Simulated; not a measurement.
## GeF2 (model cell, started as rutile): phonon inputs changed

Aim: a phonon run on GeF2 (model cell, started as rutile) at the usual settings, then tests of other inputs against it.

Main program and level: unnamed code; DFT PBE, scalar-relativistic, plane waves, PAW.

Most raw output is cut from this account.

The structure was built from a prototype and need not be the compound's stable phase.

## Step 1: Starting point

The structure is tetragonal, space group P4_2/mnm (No. 136). The conventional cell has a = 5.239 Å, b = 5.239 Å, c = 3.549 Å, α = 90.00°, β = 90.00°, γ = 90.00°. Ge has 6 F at 2.25 to 2.30 Å nearest. Nearest to F lie 3 Ge at 2.25 to 2.30 Å. Farther neighbours and most contacts between anions are not listed.

## Step 2: Zone-centre response

The cell comes from relaxations at this level that are not shown. The zone centre comes first: it holds the modes that light can see, as far as symmetry allows. The response to a homogeneous field gives the Born charges and the dielectric tensor, and its change with displacement the Raman tensors.

input.yaml

```yaml
crystal:
  lattice:
    - [5.2390464767, 0.0, 0.0]
    - [0.0, 5.2390464767, 0.0]
    - [0.0, 0.0, 3.5488479333]
  atoms:
    - { symbol: Ge, position: [0.0, 0.0, 0.0] }
    - { symbol: Ge, position: [0.5, 0.5, 0.5] }
    - { symbol: F, position: [0.3030272295, 0.3030272295, 0.0] }
    - { symbol: F, position: [0.6969727705, 0.6969727705, 0.0] }
    - { symbol: F, position: [0.8030272295, 0.1969727705, 0.5] }
    - { symbol: F, position: [0.1969727705, 0.8030272295, 0.5] }
kpoints:
  mp_grid: { grid: [4, 4, 8] }
hamiltonian:
  xc: pbe
scf:
  occupations: { method: fixed }
output:
  eigenvalues: true
phonons:
  method: dfpt
  dielectric: true
  rigid_motions: translations
  raman: true
```

The run is started by

```sh
dft run input.yaml --threads 8 --pin off --max-ram 14336MiB --backend cpu --events-out ev --progress --plain --runs-dir out
```

It took 3.6 min on 8 threads of Arm Neoverse V2, shared host; peak memory 2.9 GiB; 27 min of CPU time.

A gap read on the k-mesh alone can miss the band edges.

This step gave:

* gap on the k-mesh: 3.001 eV
* volume per atom: 16.23 Å³
* sum-rule residual before enforcement: 3.51e-5 eV/Å²
* miss of the charge sum rule: 0.001848 e
* estimated error of the dielectric tensor: 0.009894
* estimated error of the Born charges: 0.01508 e
* point group: 4/mmm
* highest optical mode at the zone centre (no LO-TO term): 372.2 cm⁻¹
* lowest optical zone-centre mode: -192.4 cm⁻¹
* mean high-frequency dielectric constant: 3.649
* largest Born charge (third of the trace): 3.386 e
* top of the zone-centre spectrum with the field: 376.9 cm⁻¹

Without the LO-TO term. Patterns of degenerate modes are one choice out of their space. The modes at Γ (shares of kinetic energy by element, %) (negative means imaginary):

```csv
mode,frequency (cm⁻¹),symmetry,Ge %,F %
1,-192.4,B1u,31,69
2,-176.6,Eu,15,85
3,-176.6,Eu,15,85
4,-116.7,A2u,34,66
5,0.0,acoustic,66,34
6,0.0,acoustic,66,34
7,0.0,acoustic,66,34
8,61.7,B1g,0,100
9,91.8,B1u,69,31
10,120.9,Eu,26,74
11,120.9,Eu,26,74
12,174.8,A2g,0,100
13,176.5,Eg,0,100
14,176.5,Eg,0,100
15,202.9,Eu,93,7
16,202.9,Eu,93,7
17,244.1,A1g,0,100
18,372.2,B2g,0,100
```

Displacements in mode 1 (-192.4 cm⁻¹), the largest set to 1:
```
Ge1  0.00  0.00  0.49
Ge2  0.00  0.00 -0.49
F3   0.00  0.00  1.00
F4   0.00  0.00  1.00
F5   0.00  0.00 -1.00
F6   0.00  0.00 -1.00
```

Displacements in mode 15 (202.9 cm⁻¹), the largest set to 1:
```
Ge1 -0.04  1.00  0.00
Ge2  0.01 -1.00  0.00
F3   0.03  0.37  0.00
F4   0.03  0.37  0.00
F5   0.04 -0.37  0.00
F6   0.04 -0.37  0.00
```

Before it was imposed, the acoustic sum rule was missed by 3.5e-5 eV/Å² and the charge sum rule by 0.0018 e. Small misses are needed for a sound result but don't prove that mesh and cutoff are converged. The lowest optical mode is imaginary, 192.4i cm⁻¹, so the energy falls along it.

## Step 3: The dispersion

Stability and thermal properties need the whole zone. Linear response on a 2×2×4 q mesh gives force constants as far as a supercell of that size would, and the tensors from the zone-centre run are typed in so that the long-range dipole term is interpolated apart.

input.yaml, the sections that differ from step 2:

```yaml
phonons:
  method: dfpt
  qmesh: [2, 2, 4]
  temperatures: { t_max: 1000, t_step: 50 }
  qpath:
    path:
      - [[0.0, 0.0, 0.0], [0.0, 0.5, 0.0], [0.5, 0.5, 0.0], [0.0, 0.0, 0.0], [0.0, 0.0, 0.5], [0.0, 0.5, 0.5], [0.5, 0.5, 0.5], [0.0, 0.0, 0.5]]
      - [[0.0, 0.5, 0.0], [0.0, 0.5, 0.5]]
      - [[0.5, 0.5, 0.0], [0.5, 0.5, 0.5]]
    npoints: 10
  non_analytic_term:
    high_frequency_dielectric_tensor: [[3.6297, 0.0, 0.0], [0.0, 3.6297, 0.0], [0.0, 0.0, 3.6879]]
    born_effective_charges:
      - { species: Ge, tensor: [[3.208, 0.597, 0.0], [0.597, 3.208, 0.0], [0.0, 0.0, 3.7421]] }
      - { species: Ge, tensor: [[3.208, -0.597, 0.0], [-0.597, 3.208, 0.0], [0.0, 0.0, 3.7421]] }
      - { species: F, tensor: [[-1.604, -1.2559, 0.0], [-1.2559, -1.604, 0.0], [0.0, 0.0, -1.871]] }
      - { species: F, tensor: [[-1.604, -1.2559, 0.0], [-1.2559, -1.604, 0.0], [0.0, 0.0, -1.871]] }
      - { species: F, tensor: [[-1.604, 1.2559, 0.0], [1.2559, -1.604, 0.0], [0.0, 0.0, -1.871]] }
      - { species: F, tensor: [[-1.604, 1.2559, 0.0], [1.2559, -1.604, 0.0], [0.0, 0.0, -1.871]] }
    source: "zone-centre run at this cell"
# crystal, kpoints, hamiltonian, scf, output: as in step 2
```

Elapsed: 1.9 min, on 8 threads; peak memory 1.1 GiB.

This step gave:

```
sum-rule residual before enforcement                    : 3.41e-5 eV/Å²
lowest frequency on the path                            : -216.3 cm⁻¹
highest frequency on the path or at a solved wavevector : 389.6 cm⁻¹
lowest mode on the q mesh (acoustic modes at Γ apart)   : -216.3 cm⁻¹
```

Frequencies (cm⁻¹) solved at each irreducible wavevector; negative means imaginary. Frequencies by wavevector, by row:

```csv
q in reciprocal lattice units,star,mode 1,mode 2,mode 3,mode 4,mode 16,mode 17,mode 18
0 0 0,1,-192.4,-176.6,-176.6,-116.7,202.9,244.1,372.2
0 0 0.25,2,-181.8,-181.8,-124.8,49.9,212.4,349.7,360.9
0 0 -0.5,1,-190.4,-190.4,-72.7,-72.7,201.2,331.3,331.3
0 -0.5 0,2,-157.1,-157.1,37.2,37.2,181.6,370.4,370.4
0 -0.5 0.25,4,-187.9,-187.9,-60.9,-60.9,192.6,345.3,345.3
0 -0.5 -0.5,2,-216.3,-216.3,-180.6,-180.6,231,317.6,317.6
-0.5 -0.5 0,1,-169.2,-169.2,-162.1,-162.1,237.9,352.8,352.8
-0.5 -0.5 0.25,2,-173.4,-173.4,57.6,57.6,206.3,329.5,329.5
-0.5 -0.5 -0.5,1,-181.4,-181.4,-59.8,-59.8,199.3,301.8,301.8
```

Symmetry leaves 9 wavevectors to solve. The lowest mode among them, the acoustic zeros apart, lies at q = (0, -0.5, -0.5) and is imaginary, 216.3i cm⁻¹, so the energy falls along it.

## Step 4: Test: a larger cell

The change under test: a larger cell. A larger cell should soften most modes. Against the base run the input also has a 2×2×2 q mesh, its own field response in place of the typed tensors and a cap on SCF iterations.

input.yaml

```yaml
crystal:
  lattice:
    - [5.5533892653, 0.0, 0.0]
    - [0.0, 5.5533892653, 0.0]
    - [0.0, 0.0, 3.7617788093]
  atoms:
    - { symbol: Ge, position: [0.0, 0.0, 0.0] }
    - { symbol: Ge, position: [0.5, 0.5, 0.5] }
    - { symbol: F, position: [0.3030272295, 0.3030272295, 0.0] }
    - { symbol: F, position: [0.6969727705, 0.6969727705, 0.0] }
    - { symbol: F, position: [0.8030272295, 0.1969727705, 0.5] }
    - { symbol: F, position: [0.1969727705, 0.8030272295, 0.5] }
kpoints:
  mp_grid: { grid: [4, 4, 8] }
hamiltonian:
  xc: pbe
scf:
  occupations: { method: fixed }
  max_iter: 60
output:
  eigenvalues: true
phonons:
  method: dfpt
  dielectric: true
  rigid_motions: translations
  qmesh: [2, 2, 2]
  temperatures: { t_max: 1000, t_step: 50 }
  qpath:
    path:
      - [[0.0, 0.0, 0.0], [0.0, 0.5, 0.0], [0.5, 0.5, 0.0], [0.0, 0.0, 0.0], [0.0, 0.0, 0.5], [0.0, 0.5, 0.5], [0.5, 0.5, 0.5], [0.0, 0.0, 0.5]]
      - [[0.0, 0.5, 0.0], [0.0, 0.5, 0.5]]
      - [[0.5, 0.5, 0.0], [0.5, 0.5, 0.5]]
    npoints: 10
```

Run time: 1.8 min. Hardware: 8 threads; peak memory 1.4 GiB.

The run finished. A setting was moved off its sound value on purpose, so it serves as a test and not as the result.

The fault put into the input: a cell 6 % too long on each side.

## Step 5: Test: spin polarisation on

The change under test: spin polarisation on. A non-magnetic cell should fall back to the same result. Against the base run the input also has no typed dielectric and Born tensors, no q mesh and Gaussian smearing of 0.05 eV.

input.yaml

```yaml
crystal:
  lattice:
    - [5.2390464767, 0.0, 0.0]
    - [0.0, 5.2390464767, 0.0]
    - [0.0, 0.0, 3.5488479333]
  atoms:
    - { symbol: Ge, position: [0.0, 0.0, 0.0], spin: 1.0 }
    - { symbol: Ge, position: [0.5, 0.5, 0.5] }
    - { symbol: F, position: [0.3030272295, 0.3030272295, 0.0] }
    - { symbol: F, position: [0.6969727705, 0.6969727705, 0.0] }
    - { symbol: F, position: [0.8030272295, 0.1969727705, 0.5] }
    - { symbol: F, position: [0.1969727705, 0.8030272295, 0.5] }
kpoints:
  mp_grid: { grid: [4, 4, 8] }
hamiltonian:
  xc: pbe
scf:
  occupations: { method: gaussian, width: 0.05 }
output:
  eigenvalues: true
  populations: true
magnetization:
  spin_polarized: true
phonons:
  method: dfpt
```

Elapsed: 23 s, on 8 threads; peak memory 1.2 GiB; 2.8 min of CPU time.

Numbers from this step:

```
gap by spin                          : 3.001, 3.001 eV
sum-rule residual before enforcement : 1.06e-4 eV/Å²
```

Without the LO-TO term. Patterns of degenerate modes are one choice out of their space. Modes at Γ, with each element's share of the kinetic energy (negative means imaginary):

(Unchanged from step 2.)

With spin polarisation on the modes at Γ move by less than 0.1 cm⁻¹.

## Step 6: Results

| Item | Value |
| --- | --- |
| highest optical mode at the zone centre (no LO-TO term), base | 372 cm⁻¹ |
| lowest optical zone-centre mode, base | -192 cm⁻¹ |
| highest optical mode at the zone centre (no LO-TO term), spin polarisation on | 372 cm⁻¹ |
| lowest optical zone-centre mode, spin polarisation on | -192 cm⁻¹ |

In words: Of the tests that ran, the largest move (121.0 cm⁻¹) comes with a larger cell. With a larger cell the modes at Γ move by up to 121.0 cm⁻¹, and the result is not to be trusted. With spin polarisation on the modes at Γ move by less than 0.1 cm⁻¹. The base run itself has imaginary modes: it ran to its end, but the structure is not a minimum. The program warns that the interpolation holds no quadrupole term, so branches close to Γ can be off in this crystal. The starting cell was built on a prototype and not taken from a measurement, so the phase need not exist. These are harmonic frequencies at zero temperature: anharmonic shifts, linewidths and thermal expansion are left out.

[Logs are printed without paths, hosts, clocks, repeated set-up lines and the standing remarks that a program may print on its own settings, such as how far it seeks lower states.]

[Hosts, paths, dates, database ids (printed as entryN), source tags and the programs' standing remarks are cut or masked in the printed files.]
